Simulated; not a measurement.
# As (buckled honeycomb monolayer): band gap by G0W0 on PBEsol

Wanted: the fundamental gap of As (buckled honeycomb monolayer) with a many-body correction, and what it costs.

Program: an electronic-structure code. Level of theory: PBEsol, then G0W0 on it, plane waves, PAW. Results are calculated unless marked as measured.

## 1. Set-up

The cell holds 2 atoms: 2 As. Its edges and angles: a = 3.448 Å, b = 3.448 Å, c = 29.800 Å, α = 90.0°, β = 90.0°, γ = 120.0°. Vacuum lies along c.

The start is a generated structure, not a measured one. The Coulomb interaction is cut off across the vacuum.

## 2. Relaxation

Gaps follow bond lengths, so the structure is brought to rest first.

This step: DFT, PBEsol, plane waves, PAW; PAW set soft_1.

Contents of input.yaml:

```yaml
crystal:
  lattice:
    - [3.4478941, 0.0, 0.0]
    - [-1.72394705, 2.9859638802, 0.0]
    - [0.0, 0.0, 29.8]
  atoms:
    - { symbol: As, position: [0.3333333333, 0.6666666667, 0.4780566795] }
    - { symbol: As, position: [0.6666666667, 0.3333333333, 0.5219433205] }
  periodic: [true, true, false]
kpoints:
  mp_grid: { grid: [9, 9, 1] }
hamiltonian:
  xc: pbesol
  pseudopotentials: { kind: paw, paw: { folder: soft_1 }, xc_functional: pbe }
scf:
  occupations: { method: fermi_dirac, width: 0.02 }
relax:
  f_tol: 0.01
  max_steps: 100
  cell: {}
```

On the command line:

```
$ dft run input.yaml --threads 4 --pin off --max-ram 17510MiB --backend cpu --events-out ev --progress --plain --runs-dir out
```

Numbers of over 12 decimals in the logs are rounded to 6 here.

The log of the run:

```text
Engine: dft, aarch64-unknown-linux-gnu
Pseudopotentials: kind: paw
Pseudopotential: As, paw, valence charge 15, recommended cutoff 420 eV (normal), soft_1/As.paw
Functional definition: PBEsol
  exchange = pbesol_x
  correlation = pbesol_c
Crystal: 2 atoms, lattice volume = 306.800 Å³
Basis set: ecut = 420 eV, 5943 PW (Γ), exchange–correlation on 48×48×400 points (8 copies of the dense FFT grid, shifted against one another)
Bands: 19, of which v1, the nominal top of the filled ones, is band 15 counted from 1 (14 counted from 0)
Symmetry: 12 space group operations
Space group: P-3m1 (ITA 164), of the structure as read, at distance tolerance 6.7e-5 Å
k-points: 12 of 81
Non-local potential: As, projectors of the file, l = 0: 2, l = 1: 2, l = 2: 3, l = 3: 1
PAW form: soft (Blöchl's): semilocal exchange-correlation on the pseudo side does not see the compensation charge
PAW frozen core: As, regenerated for the run's functional, and the local potential with it (the file was generated under x = pbe(κ = 0.804, μ = 0.219515), c = pbe(β = 0.066725))
PAW one-centre angular grid: As, 590 points (default); XC on 64 Gauss nodes
Initial density: superposition of atomic densities (neutral atoms: chi_scale 0, normalization atom)
Initial wavefunctions: pseudopotential atomic-orbital guess
Functional: x = pbesol(κ = 0.804, μ = 0.123457), c = pbesol(β = 0.046)
iter 1 solved again at ethr=1.11e-3 eV; its pass at ethr=3.10e-3 eV (dr2=3.33e-1 eV) is discarded
SCF iter   1: F=—  HF=-9625.809624 eV  |F-HF|=—  |Δ(HF+E_count)|=         —  Δρ=1.17e-2  dr2=3.33e-1  ethr=1.11e-3  ⟨swp⟩=2.0  Hψ=2014  notcnv=0
preconditioner: auto → none  [insulator: Δε(μ)=1.826 eV  Ē_g=10.283 eV  σ=0.020 eV  W_gap=1.00  n_scr=16 (ndim 8)  ℏωp=6.7 eV  f_vac=0.808  D(μ)=0.00/eV (n_scr^D=0)  ε∞_Penn≈1.4]
SCF iter   2: F=—  HF=-9625.741844 eV  |F-HF|=—  |Δ(HF+E_count)|=   6.78e-2  Δρ=5.26e-3  dr2=5.17e-2  ethr=1.11e-3  ⟨swp⟩=3.1  Hψ=365  notcnv=0
SCF iter   3: F=—  HF=-9625.735105 eV  |F-HF|=—  |Δ(HF+E_count)|=   6.74e-3  Δρ=9.72e-4  dr2=2.93e-3  ethr=1.72e-4  ⟨swp⟩=4.3  Hψ=538  notcnv=0
SCF iter   4: F=—  HF=-9625.734182 eV  |F-HF|=—  |Δ(HF+E_count)|=   9.23e-4  Δρ=3.17e-4  dr2=7.82e-5  ethr=9.77e-6  ⟨swp⟩=3.9  Hψ=555  notcnv=0
SCF iter   5: F=—  HF=-9625.734193 eV  |F-HF|=—  |Δ(HF+E_count)|=   1.02e-5  Δρ=4.11e-5  dr2=1.64e-6  ethr=2.61e-7  ⟨swp⟩=3.3  Hψ=371  notcnv=0
SCF iter   6: F=-9625.734193 eV  HF=-9625.734193 eV  |F-HF|=6.88e-9  |Δ(HF+E_count)|=   1.13e-7  Δρ=1.51e-6  dr2=4.93e-9  ethr=3.33e-10  ⟨swp⟩=7.7  Hψ=1132  notcnv=0
SCF 1 converged in 6 iterations: F = -9625.734193 eV  dr2 = 4.93e-9
  greatest PAW one-centre occupation: 0.999 electrons in one spin orbital (limit 2), on the As atom at site 1 (counted from 0), in its partial waves of l = 2
relax step   1: F+E_penalty+E_count = -9625.73419270 eV  Δ(F+E_penalty+E_count) = +0.000e0 eV  max|allowed force component| = 1.647e0 eV/Å  Δτ_max = 0.0000 Å  P = +3.539 N/m  Ω = 306.800 Å³  fix = [c, alpha, beta]  reactions: c +0.000 N/m  (6 SCF iters, dr2 threshold 1.00e-7 eV, accepted)
[...]
relax step   2: F+E_penalty+E_count = -9625.82989006 eV  Δ(F+E_penalty+E_count) = -9.570e-2 eV  max|allowed force component| = 4.774e-1 eV/Å  Δτ_max = 0.0683 Å  P = +1.151 N/m  Ω = 311.099 Å³  energy of the carried Pulay correction = -1.177e-4 eV  fix = [c, alpha, beta]  reactions: c +0.000 N/m  (6 SCF iters, dr2 threshold 2.00e-7 eV, accepted)
[...]
relax step   3: F+E_penalty+E_count = -9625.85623033 eV  Δ(F+E_penalty+E_count) = -2.634e-2 eV  max|allowed force component| = 2.861e-2 eV/Å  Δτ_max = 0.0236 Å  P = +0.393 N/m  Ω = 320.329 Å³  energy of the carried Pulay correction = -3.649e-4 eV  fix = [c, alpha, beta]  reactions: c +0.000 N/m  (5 SCF iters, dr2 threshold 2.00e-7 eV, accepted)
[...]
relax step   4: F+E_penalty+E_count = -9625.85780804 eV  Δ(F+E_penalty+E_count) = -1.578e-3 eV  max|allowed force component| = 1.458e-2 eV/Å  Δτ_max = 0.0042 Å  P = +0.064 N/m  Ω = 323.704 Å³  energy of the carried Pulay correction = -4.535e-4 eV  fix = [c, alpha, beta]  reactions: c +0.000 N/m  (5 SCF iters, dr2 threshold 2.00e-7 eV, accepted)
[...]
relax step   5: F+E_penalty+E_count = -9625.85783211 eV  Δ(F+E_penalty+E_count) = -2.408e-5 eV  max|allowed force component| = 1.366e-4 eV/Å  Δτ_max = 0.0002 Å  P = +0.002 N/m  Ω = 324.202 Å³  energy of the carried Pulay correction = -4.665e-4 eV  fix = [c, alpha, beta]  reactions: c +0.000 N/m  (4 SCF iters, dr2 threshold 1.33e-8 eV, accepted)
[...]
relax step   6: F+E_penalty+E_count = -9625.85838793 eV  Δ(F+E_penalty+E_count) = -5.558e-4 eV  max|allowed force component| = 2.319e-4 eV/Å  Δτ_max = 0.0000 Å  P = +0.009 N/m  Ω = 324.202 Å³  fix = [c, alpha, beta]  reactions: c +0.000 N/m  stress off target by 8.52e-3 N/m on what of the cell is left free  SCF on the basis re-selected at this cell (its energy is not comparable with the rows above)  (5 SCF iters)
basis re-selected at this cell: Δ(F+E_penalty+E_count) = -5.558e-4 eV, ΔP = +0.006 N/m vs the last step (what re-selecting the basis moved, of the pressure what is left beyond the Pulay correction that the steps carried, after the strain that the cell walked since its last selection, with what the two solves' SCF thresholds leave and, on support functions, any second-order correction that the steps lacked; it is no m [...]
SCF converged after 5 iterations
Free energy (F): -9625.858388 eV
Harris-Foulkes:  -9625.858388 eV  (|F-HF|=1.23e-8)
Internal energy: -9625.858388 eV  (E = F + TS)
E sigma→0 (E₀):  -9625.858388 eV
Fermi energy:    -4.570317 eV
--- Per-component energies (eV) ---
  E_band       = -916.904930
  E_kinetic    = 193.158048
  E_local      = -52533.882659  (includes V_loc(G=0)·N_el)
  E_nonlocal   = -783.329403
  E_hartree    = 26289.757877
  E_xc         = -138.824733
  E_vxc        = -145.805153  (∫ρ·V_xc dr)
  E_paw        = -3942.221849  (= ΣΔE_a)
  E_vpaw       = -226.561910  (= ΣTr[D̂ρ^β])
  E_aug_tail   = -0.000014  (compensation charges beyond the density's cutoff)
  E_ewald      = 21287.551483
  E_core_change = 1.932860  (= ΣΔE_core)
  E_smearing   = -0.000000  (= −TS)
  E_closure    = 0.000000  (closes the sum)
  Σ components = -9625.858388   (vs F -9625.858388, Δ=0.00e0)
--- Forces (eV/Å), atoms counted from 1 ---
  atom   1  As     0.00000000    -0.00000000     0.00023187
  atom   2  As     0.00000000     0.00000000    -0.00023187
  max |Σ_I F_I| component: 0.00e0 eV/Å
--- 2D stress c σ (N/m, compression-positive) ---
        0.008517       0.000000       0.000000
       -0.000000       0.008517      -0.000000
        0.000000      -0.000000       0.000000
  P = ½ c Tr σ = 0.0085 N/m
--- Relaxed structure (5 steps of the walk, 5 accepted, 1 SCFs on fresh bases) ---
  F+E_penalty+E_count = -9625.85838793 eV   max|allowed force component| = 2.319e-4 eV/Å   (the final SCF, on the basis selected at the relaxed cell)
  cell:  # Å, volume = 324.2022 Å³
    - [3.544333, 0, 0]
    - [-1.772166, 3.069482, 0]
    - [0, 0, 29.8]
  atoms:
    - { symbol: As, position: [0.333333, 0.666667, 0.476692] }
    - { symbol: As, position: [0.666667, 0.333333, 0.523308] }
```

It took 5.6 s on 4 threads of Arm Neoverse V1, shared host; peak memory 0.55 GiB; 20 s of CPU time.

Step by step:

```
step  energy less that of the first step (eV)  largest force component (eV/Å)  volume (Å³)
   1                                   0.0000                          1.6471       306.80
   2                                  -0.0957                          0.4774       311.10
   3                                  -0.1220                          0.0286       320.33
   4                                  -0.1236                          0.0146       323.70
   5                                  -0.1236                          0.0001       324.20
  6*                                  -0.1242                          0.0002       324.20
```

Relaxation steps marked * repeat the geometry before them on a plane-wave basis chosen anew for their cell, so energy and pressure can jump there.

The run keeps the 12 symmetry operations that it works with, so distortions that break them were not tested.

```
cell as run  before  after  change
      a (Å)   3.448  3.544  +2.8 %
      b (Å)   3.448  3.544  +2.8 %
```

The atoms that moved most (Å, along periodic axes as changes of fractional coordinates times the final cell, across vacuum about the mean position):

```
atom     dx     dy      dz  length
 As1  0.000  0.000  -0.041   0.041
 As2  0.000  0.000   0.041   0.041
```

The relaxed structure:

```xyz
2
Lattice="3.5443 0.0000 0.0000 -1.7722 3.0695 0.0000 0.0000 0.0000 29.8000" Properties=species:S:1:pos:R:3
As    0.0000    2.0463   14.2054
As    1.7722    1.0232   15.5946
```

## 3. The PBEsol band structure

Levels along a band path, at the cheap level, show where the edges lie and whether the meshes to come will hold them.

The cell differs from the one that the last finished run ended in (c 29.800 → 26.000 Å).

Contents of input.yaml:

```yaml
crystal:
  lattice:
    - [3.5443329079, 0.0, 0.0]
    - [-1.7721664539, 3.0694823377, 0.0]
    - [0.0, 0.0, 26.0]
  atoms:
    - { symbol: As, position: [0.3333333333, 0.6666666667, 0.4732851741] }
    - { symbol: As, position: [0.6666666667, 0.3333333333, 0.5267148259] }
  periodic: [true, true, false]
kpoints:
  mp_grid: { grid: [6, 6, 1] }
  band_path:
    path:
      - [0, 0, 0]
      - [0.5, 0, 0]
      - [0.3333333333333, 0.3333333333333, 0]
      - [0, 0, 0]
    npoints: 10
hamiltonian:
  xc: pbesol
  pseudopotentials: { kind: paw, paw: { folder: soft_1 }, xc_functional: pbe }
scf:
  occupations: { method: fermi_dirac, width: 0.02 }
  n_extra_bands: 4
output:
  eigenvalues: true
  forces: true
  stress: true
  write_density: true
  write_potential: true
  elf: true
  volumetric_format: npy
```

The log of the run:

```text
[...]
Crystal: 2 atoms, lattice volume = 282.861 Å³
Basis set: ecut = 420 eV, 5469 PW (Γ), exchange–correlation on 48×48×360 points (8 copies of the dense FFT grid, shifted against one another)
Bands: 19, of which v1, the nominal top of the filled ones, is band 15 counted from 1 (14 counted from 0)
Symmetry: 12 space group operations
[...]
k-points: 7 of 36
[...]
SCF iter   7: F=-9625.833388 eV  HF=-9625.833388 eV  |F-HF|=4.38e-10  |Δ(HF+E_count)|=   7.09e-8  Δρ=1.11e-6  dr2=1.35e-9  ethr=1.07e-10  ⟨swp⟩=10.7  Hψ=965  notcnv=0
SCF 1 converged in 7 iterations: F = -9625.833388 eV  dr2 = 1.35e-9
[...]
NSCF: frozen V_eff on 31 k-points
WARN: The input density's exchange-correlation potential varies sharply where the density is thin. Do not read a vacuum level from v_tot or v_xc, or from such a field of the output density. On a cell that repeats whose density bears no net charge and no dipole along the vacuum's axis use v_es (v_loc + v_h of the components); under efield.dipole_correction with no amplitude use v_es + v_field, which holds any external [...]
SCF converged after 7 iterations
Free energy (F): -9625.833388 eV
[...]
Internal energy: -9625.833388 eV  (E = F + TS)
E sigma→0 (E₀):  -9625.833388 eV
Fermi energy:    -4.554847 eV
[...]
--- Forces (eV/Å), atoms counted from 1 ---
  atom   1  As    -0.00000000     0.00000000     0.03463434
  atom   2  As     0.00000000    -0.00000000    -0.03463434
  max |Σ_I F_I| component: 6.94e-18 eV/Å
--- 2D stress c σ (N/m, compression-positive) ---
        0.141978      -0.000000       0.000000
       -0.000000       0.141978       0.000000
        0.000000       0.000000       0.000000
  P = ½ c Tr σ = 0.1420 N/m
--- Band table (eV; the first three rows and the last of 7) ---
  k-point 0: bands = [... 11 lower, -12.6500, -6.0558, -5.2837, -5.2837, -3.2012, -1.7438, -1.7438, -0.4684]
  k-point 1: bands = [... 11 lower, -12.5987, -7.6505, -5.9982, -5.8833, -3.0512, -1.0817, -1.0814, 0.0230]
  k-point 2: bands = [... 11 lower, -13.2922, -9.1975, -6.9287, -6.1755, -3.8040, -1.5290, -0.6992, 1.0797]
  k-point 6: bands = [... 11 lower, -15.4071, -9.9707, -7.4493, -7.4493, -3.5033, -0.7322, -0.7322, 2.7654]
```

Elapsed: 2.1 s, on 4 threads; peak memory 0.49 GiB.

Reading the cycles: dr2 is the Hartree energy of the density residual (eV), the measure of convergence; HF is the Harris–Foulkes estimate of the energy, which meets the free energy F at convergence.

This step gave:

```
filled bands                    : 15
gap                             : 1.476 eV
valence top at                  : Γ
conduction bottom at            : k = (0.300, 0.000, 0.000)
least direct gap                : 2.082 eV
cell height                     : 26.00 Å
thickness between outer atoms   : 1.389 Å
ionisation potential (top face) : 5.284 eV
electron affinity (top face)    : 3.808 eV
```

The gap is indirect, with the least direct gap 0.61 eV higher.

The electronic bands at the labelled points (eV, zero at the top of the highest nominally filled band):

```
  point  band 12  band 13  band 14  band 15  band 16  band 17  band 18  band 19
      Γ    -7.37    -0.77     0.00     0.00     2.08     3.54     3.54     4.82
halfway    -7.46    -3.47    -1.23    -0.57     1.63     4.33     4.50     5.66
      M    -9.30    -3.64    -2.00    -1.77     1.87     2.99     4.55     6.14
halfway    -9.42    -4.02    -2.66    -1.75     2.50     3.67     4.12     6.70
      K   -10.12    -4.69    -2.17    -2.17     1.78     4.55     4.55     8.05
halfway    -7.61    -3.48    -2.43    -0.54     2.72     3.49     4.81     6.08
      Γ    -7.37    -0.77     0.00     0.00     2.08     3.54     3.54     4.82
```

The electronic bands as a text plot (rows in eV, shown from -8.0 to 4.8 only):

```
    4.5 |+      ++++++++++++++++     ++++++++       +++++++     +
    4.0 |   ++++    ++          ++++++     ++              ++
    3.5 |+++++        ++++         +         ++     +++++++  ++++
    2.9 |   ++            +++++++++            ++++++++++++++
    2.4 | ++  ++               +   ++        ++              +++
    1.9 |+      ++++    +++++++      ++++++++                   +
    1.3 |           ++++
    0.8 |
    0.3 |
   -0.3 |*****                                        ***  ******
   -0.8 |***************                       *******   ********
   -1.3 |   **    ****  **                   **            **
   -1.9 |     **      *******************  **         ***
   -2.4 |                      **** *********       **   **
   -2.9 |       **                 *         **   **  ***
   -3.5 |         **      ******               *******
   -4.0 |           ******      *****        *****
   -4.5 |                            ********
   -5.1 |
   -5.6 |
   -6.1 |
   -6.7 |
   -7.2 |***********                                  ***********
   -7.7 |           **                              **
         Γ                   M           K                      Γ
```

Valence density in the ca plane at fractional y = 0.333, with atoms of As within 0.2 Å of it. It is the smooth field of the valence electrons, not physical close to the nuclei.

Ten steps, logarithmic in the rise over the least value, from '0' (0 e/Å³) to '9' (32 e/Å³), each cell a mean:
```
00000000000000000000000000011222100000000000
00000000000000000000000000012465310000000000
00000000000000000000000000012799410000000000
00000000000000000000000000012688410000000000
00000000000000000000000000011233210000000000
00000000000000000000000000111111100000000000
00000000000000000000000001111100000000000000
00000000000000000000000001111100000000000000
00000000000000000000000001111111000000000000
```
Columns run along c (16.0 Å, from fractional 0.10 to 0.72 of the cell), rows up along a (3.5 Å). Atoms in or near the plane, at fractional coordinates: As at (0.53, 0.67).

Electrostatic potential energy in the ca plane at fractional y = 0.333, with atoms of As within 0.2 Å of it. With pseudopotentials it is smooth inside the atoms' cores, unlike the true potential.

Ten even steps from '0' (-18 eV) to '9' (0 eV), each cell a mean:
```
99999999999999999999999998765201379999999999
99999999999999999999999999861153048999999999
99999999999999999999999999850599228999999999
99999999999999999999999999860398138999999999
99999999999999999999999998873000068999999999
99999999999999999999999987666534689999999999
99999999999999999999999986436778899999999999
99999999999999999999999975225788999999999999
99999999999999999999999987556667899999999999
```
Columns run along c (16.0 Å, from fractional 0.10 to 0.72 of the cell; values clipped at the 3rd and 97th percentile), rows up along a (3.5 Å). Atoms in or near the plane, at fractional coordinates: As at (0.53, 0.67).

(Continued in part 2 of 2.)

[Paths, hosts, dates, memory and timing lines, banners, echoed tables and standing remarks are left out of the program output.]

[Logs are printed without paths, hosts, clocks, repeated set-up lines and the standing remarks that a program may print on its own settings, such as how far it seeks lower states.]

[Runs of the session that timed out or met a known fault of the program may be left out.]

[Cells called generated may have been cut or substituted from an entry of the Crystallography Open Database or the Materials Project.]

[Hosts, paths, dates, database ids (printed as entryN), source tags and the programs' standing remarks are cut or masked in the printed files.]
